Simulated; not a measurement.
Records of electronic-structure calculations.

### Simulated STM of Pt(111)-(2x1)-Ge surface alloy

The cell holds 8 atoms: 7 Pt and 1 Ge. Cell: a = 5.544 Å, b = 2.772 Å, c = 24.090 Å, α = 90.0°, β = 90.0°, γ = 60.0°. Vacuum lies along c.

```
method                                                                : plane-wave DFT, r2SCAN, built-in PAW; Tersoff-Hamann images (and 1 further level or step)
program                                                               : unnamed code
settings of one run                                                   : cutoff 500 eV, 12×24×1 k-mesh, Fermi-Dirac occupations, smearing width 0.05 eV, surface Pt(111)-(2x1)-Ge surface alloy, biases (-0.2, -0.7, -1.5, 0.2, 0.7, 1.5) V, heights (3, 4.5) Å
cost                                                                  : 4 runs, 15 min in all on 4 threads of Arm Neoverse V2, shared host (the runs of this entry)
notes                                                                 : The program’s warnings: published levels not confirmed and xc potential rough in thin density. The in-plane cell was held at the value typed in, not relaxed. Spin-orbit coupling is left out, which matters for the bands of elements this heavy.
work function                                                         : 5.05 eV
filled states, sample bias -0.2 V, setpoint the mean density at 3 Å   : corrugation 0.50 Å, highest over Pt
filled states, sample bias -0.2 V, setpoint the mean density at 4.5 Å : corrugation 0.39 Å, highest over Pt
filled states, sample bias -0.7 V, setpoint the mean density at 3 Å   : corrugation 0.35 Å, highest over Pt
filled states, sample bias -0.7 V, setpoint the mean density at 4.5 Å : corrugation 0.24 Å, highest over Pt
filled states, sample bias -1.5 V, setpoint the mean density at 3 Å   : corrugation 0.38 Å, highest over Pt
filled states, sample bias -1.5 V, setpoint the mean density at 4.5 Å : corrugation 0.24 Å, highest over Pt
empty states, sample bias +0.2 V, setpoint the mean density at 3 Å    : corrugation 0.58 Å, highest over Pt
empty states, sample bias +0.2 V, setpoint the mean density at 4.5 Å  : corrugation 0.51 Å, highest over Pt
empty states, sample bias +0.7 V, setpoint the mean density at 3 Å    : corrugation 0.38 Å, highest over Pt
empty states, sample bias +0.7 V, setpoint the mean density at 4.5 Å  : corrugation 0.26 Å, highest over Pt
empty states, sample bias +1.5 V, setpoint the mean density at 3 Å    : corrugation 0.28 Å, highest over Pt
empty states, sample bias +1.5 V, setpoint the mean density at 4.5 Å  : corrugation 0.17 Å, highest over Pt
```

The bright spots lie over Pt in the filled states and over Pt in the empty states, with corrugations from 0.17 to 0.58 Å. Between 3 and 5 Å the density falls as exp(−2κz) with κ from 1.18 to 1.33 Å⁻¹, so the current drops by a factor of 11 to 14 per ångström.

[Logs are printed without paths, hosts, clocks, repeated set-up lines and the standing remarks that a program may print on its own settings, such as how far it seeks lower states.]

[Hosts, paths, dates, database ids (printed as entryN), source tags and the programs' standing remarks are cut or masked in the printed files.]
